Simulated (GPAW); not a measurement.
# Te K ELNES/XANES of TiTe2 (P-3m1) from DFT

Aim: the near-edge shape at the Te K edge of TiTe2 (P-3m1), and what the core hole does to it.

Calculated with GPAW 26.7.0; X-ray absorption from dipole matrix elements to empty bands, plane-wave PAW revPBE.

**1. Set-up**

It takes space group P-3m1 (No. 164, trigonal). The conventional cell has a = 3.777 Å, b = 3.777 Å, c = 6.498 Å, α = 90.00°, β = 90.00°, γ = 120.00°. Te has 3 Ti at 2.77 Å nearest. Nearest to Ti lie 6 Te at 2.77 Å. Farther neighbours and most contacts between anions are not listed.

Coordinates:

```cif
data_structure
_symmetry_space_group_name_H-M 'P 1'
_symmetry_Int_Tables_number 1
_cell_length_a 3.7770
_cell_length_b 3.7770
_cell_length_c 6.4980
_cell_angle_alpha 90.000
_cell_angle_beta 90.000
_cell_angle_gamma 120.000
_cell_volume 80.28
loop_
_atom_site_label
_atom_site_type_symbol
_atom_site_fract_x
_atom_site_fract_y
_atom_site_fract_z
_atom_site_occupancy
Te1 Te 0.33333 0.66667 0.73720 1
Te2 Te 0.66667 0.33333 0.26280 1
Ti3 Ti 0.00000 0.00000 0.00000 1
```

**2. Ground state of the crystal**

A plain self-consistent run shows whether there is a gap, which decides the set-up of the core-hole run.

scf.py reads:

```python
import numpy as np
from ase import Atoms
from ase.parallel import parprint, paropen
from gpaw import GPAW, PW, FermiDirac, Mixer, MixerDif, setup_paths
from gpaw.test import gen
setup_paths.insert(0, '.')
gen('Te', name='nch1s', xcname='revPBE', corehole=(1, 0, 0), write_xml=True)
from gpaw.mpi import world
world.barrier()

atoms = Atoms('Te2Ti',
    cell=[[3.777, 0, 0],
     [-1.8885, 3.27097795, 0],
     [0, 0, 6.498]],
    scaled_positions=[[0.33333333, 0.66666667, 0.7372],
     [0.66666667, 0.33333333, 0.2628],
     [0, 0, 0]],
    pbc=True)
atoms.calc = calc = GPAW(legacy_gpaw=True, mode=PW(430), xc='revPBE', setups={0: 'nch1s'},
    kpts={'size': (8, 8, 4), 'gamma': True}, occupations=FermiDirac(0.05),
    charge=0, mixer=Mixer(0.1, 5, 50), maxiter=150,
    convergence={'density': 0.0001}, txt='scf.txt')
energy = atoms.get_potential_energy() + calc.get_reference_energy()
ef = calc.get_fermi_level()
out = dict(energy=energy, fermi=ef, forces=atoms.get_forces().tolist())
parprint(f'all-electron energy {energy:.4f} eV, Fermi level {ef:.4f} eV')
ev = np.array([[calc.get_eigenvalues(k, s) for k in range(len(calc.get_ibz_k_points()))] for s in range(calc.get_number_of_spins())])
out['homo'], out['lumo'], out['counts'] = ev[ev < ef].max(), ev[ev > ef].min(), sorted(set((ev < ef).sum((0, 2)).tolist()))
out['filled'] = (ev[:, 0] < ef).sum(1).tolist()
import json
with paropen('out.json', 'w') as f:
    json.dump(out, f)
```

On the command line:

```sh
> OMP_NUM_THREADS=1 mpirun -n 4 gpaw python scf.py
```

Numbers of over 12 decimals in the logs are rounded to 6 here.

Output:

```text
Input parameters:
  convergence: {density: 0.0001}
  kpts: {gamma: True,
         size: (8, 8, 4)}
  maxiter: 150
  mixer: {backend: pulay,
          beta: 0.1,
          method: separate,
          nmaxold: 5,
          weight: 50}
  mode: {ecut: 430.0,
         name: pw}
  occupations: {fixmagmom: False,
                name: fermi-dirac,
                width: 0.05}
  setups: {0: nch1s}
  xc: revPBE

Initialize ...

[... PAW data sets ...]

Reference energy: -392822.063906  # eV

Spin-paired calculation

[... convergence settings ...]
Symmetries present (total): 6
  [... symmetry matrices ...]

256 k-points: 8 x 8 x 4 Monkhorst-Pack grid + [1/16,1/16,1/8]
35 k-points in the irreducible part of the Brillouin zone
       k-points in crystal coordinates                weights
   0:     0.00000000    0.00000000    0.00000000          1/256
   1:     0.00000000    0.00000000    0.25000000          2/256
   2:     0.00000000    0.00000000    0.50000000          1/256
   3:     0.12500000    0.00000000   -0.25000000          6/256
   4:     0.12500000    0.00000000    0.00000000          6/256
   5:     0.12500000    0.00000000    0.25000000          6/256
   6:     0.12500000    0.00000000    0.50000000          6/256
   7:     0.25000000   -0.12500000    0.00000000          6/256
   8:     0.25000000   -0.12500000    0.25000000         12/256
   9:     0.25000000   -0.12500000    0.50000000          6/256
          ...
  34:     0.50000000    0.50000000    0.50000000          3/256

Wave functions: Plane wave expansion
  Cutoff energy: 430.000 eV
  Number of coefficients (min, max): 1603, 1645
  Pulay-stress correction: 0.000000 eV/Ang^3 (de/decut=0.000000)
  Using FFTW library
  Wavefunction extrapolation:
    Improved wavefunction reuse through dual PAW basis

Occupation numbers: Fermi-Dirac:
  width: 0.0500  # eV

Eigensolver
   Davidson(niter=2)

Densities:
  Coarse grid: 20*20*32 grid
  Fine grid: 40*40*64 grid
  Total Charge: 0.000000

Density mixing:
  Method: separate
  Backend: pulay
  Linear mixing parameter: 0.1
  old densities: 5
  Width of damping distribution: 1.1
  Damping of long wavelength oscillations: 50

[... Hamiltonian set-up ...]
Number of atoms: 3
Number of atomic orbitals: 21
Number of bands in calculation: 19
Number of valence electrons: 24
Bands to converge: occupied

... initialized

Initializing position-dependent things.

Density initialized from atomic densities
Creating initial wave functions:
  19 bands from LCAO basis set

        Te

            Te

       Ti

Atomic positions and initial magnetic moments

Positions:
   0 Te    -0.000000    2.180652    4.790326    ( 0.0000,  0.0000,  0.0000)
   1 Te     1.888500    1.090326    1.707674    ( 0.0000,  0.0000,  0.0000)
   2 Ti     0.000000    0.000000    0.000000    ( 0.0000,  0.0000,  0.0000)

Unit cell:
           periodic     x           y           z      points  spacing
  1. axis:    yes    3.777000    0.000000    0.000000    20     0.1635
  2. axis:    yes   -1.888500    3.270978    0.000000    20     0.1635
  3. axis:    yes    0.000000    0.000000    6.498000    32     0.2031

  Lengths:   3.777000   3.777000   6.498000
  Angles:   90.000000  90.000000 120.000000

Effective grid spacing dv^(1/3) = 0.1844

iter:   1   -14.294534
iter:   2   -14.238673   -1.61  -1.26
iter:   3   -14.137254   -2.01  -1.31
iter:   4   -14.144773   -2.67  -1.55
iter:   5   -14.149633   -2.87  -1.68
iter:   6   -14.148842c  -3.82  -2.42
iter:   7   -14.149858c  -3.48  -2.48
iter:   8   -14.148445c  -3.93  -2.56
iter:   9   -14.148465c  -4.75  -3.22
iter:  10   -14.148459c  -5.85  -3.43
iter:  11   -14.148457c  -6.37  -3.46
iter:  12   -14.148457c  -6.61  -3.55
iter:  13   -14.148454c  -6.75  -3.96
iter:  14   -14.148456c  -6.84  -4.10c
iter:  15   -14.148452c  -6.94  -4.06c
iter:  16   -14.148452c  -8.04c -4.98c

Converged after 16 iterations.

Dipole moment: (-0.000000, 0.000000, 0.000000) |e|*Ang

Energy contributions relative to reference atoms: (reference = -392822.063906)

Kinetic:        +26.532950
Potential:      -26.660015
External:        +0.000000
XC:             -14.311215
Entropy (-ST):   -0.011146
Local:           +0.295400
SIC:             +0.000000
--------------------------
Free energy:    -14.154025
Extrapolated:   -14.148452

Showing only first 2 kpts
 Kpt  Band  Eigenvalues  Occupancy
  0    10      7.13705    0.00055
  0    11      7.13710    0.00055
  0    12      7.29132    0.00003
  0    13      7.78845    0.00000

  1    10      7.13172    0.00061
  1    11      7.13177    0.00061
  1    12      7.62271    0.00000
  1    13      7.62271    0.00000

Fermi level: 6.72693

No gap
No difference between direct/indirect transitions

Forces in eV/Ang:
  0 Te   -0.00000   -0.00000   -0.07913
  1 Te    0.00000   -0.00000    0.07913
  2 Ti    0.00000   -0.00000    0.00000
Scalar-relativistic atomic revPBE calculation for Te (Tellurium, Z=52)
Core hole in 1s state (1s occupation: 2.0)
750 radial gridpoints.
|------------------------------------------------|
|------------------------------------------------|
[... the atom generator's iteration count ...]

Energy contributions:
-------------------------
Kinetic:    +7108.548942
XC:          -175.720030
Potential: -13724.004553
-------------------------
Total:      -6791.175641

state      eigenvalue         ekin         rmax
-----------------------------------------------
1s^2.0 : -1160.856378  1480.944719        0.018
2s^2.0 :  -178.086766   309.413998        0.101
2p^6.0 :  -160.010645   291.929147        0.081
3s^2.0 :   -35.442696    89.482503        0.293
3p^6.0 :   -29.544755    82.861513        0.286
3d^10.0:   -20.580790    75.527687        0.238
4s^2.0 :    -6.035212    24.808466        0.701
4p^6.0 :    -4.205042    21.258170        0.738
4d^10.0:    -1.529952    15.100083        0.811
5s^2.0 :    -0.552226     3.807013        1.798
5p^4.0 :    -0.217283     2.266217        2.175
-----------------------------------------------
(units: Bohr and Hartree)

Generating PAW setup
Kinetic energy of the core from tauc = 7310.873708835877
Cutoffs:
rc(s)=2.230
rc(p)=2.260
rc(d)=2.340
rc(vbar)=2.160
rc(comp)=2.160
rc(nct)=2.340

Kinetic energy of the core states: 7091.870049
Charge: 0.0
Core electrons: 46.0
Valence electrons: 6.0
Pseudo-core charge: 1.872205
Shape function alpha=2.143
Pseudo-electron charge 8.537347
state    eigenvalue         norm
--------------------------------
5s(2) :    -0.552226     1.247758
*s    :     0.447774
5p(4) :    -0.217283     1.042407
*p    :     0.782717
*d    :     0.000000
--------------------------------

Diagonalizing with gridspacing h=0.050

state   all-electron     PAW
-------------------------------
5s:      -0.552226    -0.555250
5p:      -0.217283    -0.218470
*d:                    0.029953
*f:                    0.068212
-------------------------------
all-electron energy -392836.2124 eV, Fermi level 6.7269 eV
```

It took 6.8 s on 4 MPI ranks of Arm Neoverse V2, shared host; peak memory 0.18 GiB.

The mesh shows no gap, so the system is treated as a metal and the core electron is put at the Fermi level (neutral cell).

**3. Spectrum without a core hole, Te atom 1**

Without a hole the spectrum is the empty density of states of the right symmetry on the absorber, weighted by matrix elements. It needs only the small cell and serves as the baseline. The data set with a hole of occupation 0 only carries the core orbital.

The absorber has 3 Ti at 2.77 Å (pyramidal, site symmetry 3m).

xas.py reads:

```python
import numpy as np
from ase import Atoms
from ase.parallel import parprint, paropen
from gpaw import GPAW, PW, FermiDirac, Mixer, MixerDif, setup_paths
from gpaw.test import gen
setup_paths.insert(0, '.')
gen('Te', name='nch1s', xcname='revPBE', corehole=(1, 0, 0), write_xml=True)
from gpaw.mpi import world
world.barrier()

atoms = Atoms('Te2Ti',
    cell=[[3.777, 0, 0],
     [-1.8885, 3.27097795, 0],
     [0, 0, 6.498]],
    scaled_positions=[[0.33333333, 0.66666667, 0.7372],
     [0.66666667, 0.33333333, 0.2628],
     [0, 0, 0]],
    pbc=True)
atoms.calc = calc = GPAW(legacy_gpaw=True, mode=PW(430), xc='revPBE', setups={0: 'nch1s'},
    kpts={'size': (10, 10, 5), 'gamma': True}, occupations=FermiDirac(0.1),
    charge=0, mixer=Mixer(0.1, 5, 50), maxiter=150,
    convergence={'density': 0.0001}, txt='scf.txt')
energy = atoms.get_potential_energy() + calc.get_reference_energy()
ef = calc.get_fermi_level()
out = dict(energy=energy, fermi=ef, forces=atoms.get_forces().tolist())
parprint(f'all-electron energy {energy:.4f} eV, Fermi level {ef:.4f} eV')
ev = np.array([[calc.get_eigenvalues(k, s) for k in range(len(calc.get_ibz_k_points()))] for s in range(calc.get_number_of_spins())])
out['homo'], out['lumo'], out['counts'] = ev[ev < ef].max(), ev[ev > ef].min(), sorted(set((ev < ef).sum((0, 2)).tolist()))
out['filled'] = (ev[:, 0] < ef).sum(1).tolist()

from ase.units import Ha
from gpaw.xas import dipole_matrix_elements
nb = int(calc.get_number_of_electrons() / 2) + 56
top, nb = nb, nb + 8 + nb // 12
nscf = calc.fixed_density(kpts={'size': (6, 6, 3), 'gamma': True}, nbands=nb,
    convergence={'bands': top, 'eigenstates': 1e-5}, maxiter=60, txt='nscf.txt')
cell = atoms.cell.array
ops = [cell.T @ U.T @ np.linalg.inv(cell.T) for U in nscf.wfs.kd.symmetry.op_scc]
E = np.arange(-25, 34, 0.1)
fwhm = np.interp(E, [4, 25], [9.89, 9.89])
Y, X, zero, highest = 0, 0, 1e9, 1e9
for spin in range(nscf.get_number_of_spins()):
    wfs = nscf.wfs
    A = dipole_matrix_elements(wfs.setups[0])
    eps = np.zeros((wfs.kd.nibzkpts, nb))
    d = np.zeros((3, A.shape[1], wfs.kd.nibzkpts, nb), complex)
    for kpt in wfs.kpt_u:
        if kpt.s == spin and 0 in kpt.P_ani:
            eps[kpt.k] = kpt.eps_n * Ha
            d[:, :, kpt.k] = (kpt.weight * wfs.nspins / 2) ** 0.5 * np.inner(A, kpt.P_ani[0])
    world.sum(eps)
    world.sum(d)
    T = np.einsum('amkn,bmkn->abkn', d, d.conj()).real
    T = sum(np.einsum('ai,ijkn,bj->abkn', R, T, R) for R in ops) / len(ops)
    empty = eps > ef
    zero, highest = min(zero, eps[empty].min()), min(highest, eps[:, top - 1].min())
    lines = [(eps, T, empty)] if spin == 0 else lines + [(eps, T, empty)]
for eps, T, empty in lines:
    f = np.einsum('aakn->akn', T).reshape(3, -1)
    x = eps.ravel() - zero
    w = np.interp(x, E, fwhm) / 2.35482
    g = np.exp(-0.5 * ((E[:, None] - x) / w) ** 2) / (w * (2 * np.pi) ** 0.5)
    Y = Y + (f * empty.ravel()) @ g.T
    X = X + (f * ~empty.ravel()) @ g.T
out.update(E=E.round(2).tolist(), xas=Y.tolist(), xes=X.tolist(), zero=zero, valid=highest - zero, nk=len(eps), nb=nb)
for i in range(0, len(E), 10):
    parprint(f'{E[i]:7.2f}', *(f'{v:10.3e}' for v in Y[:, i]))
import json
with paropen('out.json', 'w') as f:
    json.dump(out, f)
```

On the command line:

```sh
> OMP_NUM_THREADS=1 mpirun -n 4 gpaw python xas.py
```

Output:

```text
Input parameters:
  convergence: {density: 0.0001}
  kpts: {gamma: True,
         size: (10, 10, 5)}
  maxiter: 150
  mixer: {backend: pulay,
          beta: 0.1,
          method: separate,
          nmaxold: 5,
          weight: 50}
  mode: {ecut: 430.0,
         name: pw}
  occupations: {fixmagmom: False,
                name: fermi-dirac,
                width: 0.1}
  setups: {0: nch1s}
  xc: revPBE

Initialize ...
[...]
*p    :     0.782717
*d    :     0.000000
--------------------------------

Diagonalizing with gridspacing h=0.050

state   all-electron     PAW
-------------------------------
5s:      -0.552226    -0.555250
5p:      -0.217283    -0.218470
*d:                    0.029953
*f:                    0.068212
-------------------------------
all-electron energy -392836.2099 eV, Fermi level 6.7367 eV
[...]
32.00  1.431e-08  1.431e-08  1.378e-08
  33.00  1.410e-08  1.410e-08  1.359e-08
[key lines of the parts left out:]
Converged after 16 iterations.
Dipole moment: (-0.000000, 0.000000, 0.000000) |e|*Ang
Free energy:    -14.167797
Fermi level: 6.73669
```

Wall time 16 s (4 MPI ranks); peak memory 0.23 GiB.

The Te K spectrum, Te atom 1, no core hole (energy from the lowest empty level; intensity scaled to a mean of 1 over the first 20 eV; polarised curves are means over the symmetry-equivalent atoms):

| E (eV) | isotropic | ε ⊥ c | ε ∥ c |
| --- | --- | --- | --- |
| -2.00 | 0.40 | 0.41 | 0.38 |
| -1.25 | 0.48 | 0.49 | 0.45 |
| -0.50 | 0.55 | 0.57 | 0.53 |
| 0.25 | 0.63 | 0.64 | 0.60 |
| 1.00 | 0.70 | 0.71 | 0.67 |
| 1.75 | 0.76 | 0.77 | 0.74 |
| 2.50 | 0.82 | 0.83 | 0.80 |
| 3.25 | 0.87 | 0.87 | 0.86 |
| 4.00 | 0.91 | 0.91 | 0.91 |
| 4.75 | 0.95 | 0.95 | 0.95 |
| 5.50 | 0.98 | 0.98 | 0.99 |
| 6.25 | 1.01 | 1.00 | 1.02 |
| 7.00 | 1.04 | 1.03 | 1.05 |
| 7.75 | 1.06 | 1.05 | 1.08 |
| 8.50 | 1.08 | 1.08 | 1.10 |
| 9.25 | 1.10 | 1.10 | 1.11 |
| 10.00 | 1.12 | 1.12 | 1.13 |
| 10.75 | 1.13 | 1.13 | 1.13 |
| 11.50 | 1.14 | 1.14 | 1.13 |
| 12.25 | 1.14 | 1.14 | 1.13 |
| 13.00 | 1.13 | 1.14 | 1.12 |
| 13.75 | 1.12 | 1.13 | 1.10 |
| 14.50 | 1.10 | 1.11 | 1.08 |
| 15.25 | 1.08 | 1.09 | 1.06 |
| 16.00 | 1.06 | 1.07 | 1.03 |
| 16.75 | 1.03 | 1.04 | 1.01 |
| 17.50 | 1.01 | 1.02 | 0.99 |
| 18.25 | 0.99 | 0.99 | 0.98 |
| 19.00 | 0.97 | 0.97 | 0.97 |
| 19.75 | 0.96 | 0.96 | 0.96 |
| 20.50 | 0.96 | 0.95 | 0.97 |
| 21.25 | 0.96 | 0.95 | 0.98 |
| 22.00 | 0.96 | 0.95 | 0.99 |
| 22.75 | 0.97 | 0.96 | 1.01 |
| 23.50 | 0.99 | 0.97 | 1.03 |
| 24.25 | 1.00 | 0.98 | 1.05 |
| 25.00 | 1.02 | 1.00 | 1.06 |
| 25.75 | 1.04 | 1.02 | 1.08 |
| 26.50 | 1.06 | 1.05 | 1.09 |
| 27.25 | 1.08 | 1.07 | 1.10 |
| 28.00 | 1.10 | 1.09 | 1.11 |
| 28.75 | 1.11 | 1.11 | 1.11 |
| 29.50 | 1.12 | 1.12 | 1.11 |
| 30.25 | 1.12 | 1.13 | 1.10 |
| 31.00 | 1.12 | 1.13 | 1.10 |
| 31.75 | 1.12 | 1.13 | 1.09 |

Main maxima below 27 eV (height): 11.8 eV (1.14). A K edge sees empty p states on the absorber.

The same matrix elements for filled bands give the Te K emission of Te atom 1 (ground-state approximation; energy from the lowest empty level, largest value 1):

| E (eV) | emission |
| --- | --- |
| -24.00 | 0.00 |
| -23.25 | 0.00 |
| -22.50 | 0.00 |
| -21.75 | 0.00 |
| -21.00 | 0.00 |
| -20.25 | 0.00 |
| -19.50 | 0.00 |
| -18.75 | 0.00 |
| -18.00 | 0.00 |
| -17.25 | 0.00 |
| -16.50 | 0.01 |
| -15.75 | 0.01 |
| -15.00 | 0.02 |
| -14.25 | 0.03 |
| -13.50 | 0.05 |
| -12.75 | 0.07 |
| -12.00 | 0.10 |
| -11.25 | 0.14 |
| -10.50 | 0.19 |
| -9.75 | 0.25 |
| -9.00 | 0.33 |
| -8.25 | 0.42 |
| -7.50 | 0.52 |
| -6.75 | 0.62 |
| -6.00 | 0.72 |
| -5.25 | 0.82 |
| -4.50 | 0.90 |
| -3.75 | 0.96 |
| -3.00 | 0.99 |
| -2.25 | 1.00 |
| -1.50 | 0.98 |
| -0.75 | 0.93 |
| 0.00 | 0.85 |
| 0.75 | 0.76 |
| 1.50 | 0.66 |
| 2.25 | 0.56 |
| 3.00 | 0.46 |

Emission maxima: -2.4 eV (1.00).

**4. Reference energy of the supercell**

The photon energy needs a difference of total energies, so the cell and mesh of the coming hole run are first run without a hole.

Edit scf.py of step 2 so:

```diff
@@ -10,12 +10,21 @@
 
-atoms = Atoms('Te2Ti',
-    cell=[[3.777, 0, 0],
-     [-1.8885, 3.27097795, 0],
-     [0, 0, 6.498]],
-    scaled_positions=[[0.33333333, 0.66666667, 0.7372],
-     [0.66666667, 0.33333333, 0.2628],
-     [0, 0, 0]],
+atoms = Atoms('Te8Ti4',
+    cell=[[-1.8885, -3.27097795, -6.498],
+     [1.8885, 3.27097795, -6.498],
+     [7.554, 0, 0]],
+    scaled_positions=[[0.29806667, 0.96473333, 0.83333333],
+     [0.79806667, 0.46473333, 0.83333333],
+     [0.29806667, 0.96473333, 0.33333333],
+     [0.79806667, 0.46473333, 0.33333333],
+     [0.70193333, 0.03526667, 0.16666667],
+     [0.20193333, 0.53526667, 0.16666667],
+     [0.70193333, 0.03526667, 0.66666667],
+     [0.20193333, 0.53526667, 0.66666667],
+     [0, 0, 0],
+     [0.5, 0.5, 0],
+     [0, 0, 0.5],
+     [0.5, 0.5, 0.5]],
     pbc=True)
 atoms.calc = calc = GPAW(legacy_gpaw=True, mode=PW(430), xc='revPBE', setups={0: 'nch1s'},
-    kpts={'size': (8, 8, 4), 'gamma': True}, occupations=FermiDirac(0.05),
+    kpts={'size': (3, 3, 3), 'gamma': True}, occupations=FermiDirac(0.1),
     charge=0, mixer=Mixer(0.1, 5, 50), maxiter=150,
```

On the command line:

```sh
> OMP_NUM_THREADS=1 mpirun -n 4 gpaw python scf.py
```

Output:

```text
Input parameters:
  convergence: {density: 0.0001}
  kpts: {gamma: True,
         size: (3, 3, 3)}
  maxiter: 150
  mixer: {backend: pulay,
          beta: 0.1,
          method: separate,
          nmaxold: 5,
          weight: 50}
  mode: {ecut: 430.0,
         name: pw}
  occupations: {fixmagmom: False,
                name: fermi-dirac,
                width: 0.1}
  setups: {0: nch1s}
  xc: revPBE

Initialize ...

[...]
5s(2) :    -0.552226     1.247758
*s    :     0.447774
5p(4) :    -0.217283     1.042407
*p    :     0.782717
*d    :     0.000000
--------------------------------

Diagonalizing with gridspacing h=0.050

state   all-electron     PAW
-------------------------------
5s:      -0.552226    -0.555250
5p:      -0.217283    -0.218470
*d:                    0.029953
*f:                    0.068212
-------------------------------
all-electron energy -1571344.8129 eV, Fermi level 6.6912 eV
[key lines of the parts left out:]
Converged after 17 iterations.
Dipole moment: (-0.000000, -0.000000, 0.000000) |e|*Ang
Free energy:    -56.653128
Fermi level: 6.69117
```

Wall time 46 s (4 MPI ranks); peak memory 0.32 GiB.

Reference energy: -1571344.813 eV with the cores included.

(Continued in part 2 of 3.)

[Banner, clock and machine lines of the logs are left out without a mark of their own.]

[Logs are printed without paths, hosts, clocks, repeated set-up lines and the standing remarks that a program may print on its own settings, such as how far it seeks lower states.]

[Hosts, paths, dates, database ids (printed as entryN), source tags and the programs' standing remarks are cut or masked in the printed files.]

[Lists of maxima count a maximum above −3 eV only where it reaches 4 % of the highest in the window and stands out from its surroundings by 2 % of it (1.5 % where it reaches 55 %); shoulders and weaker maxima are passed over, and of the rest the first, up to two pre-edge ones and the few strongest are named.]
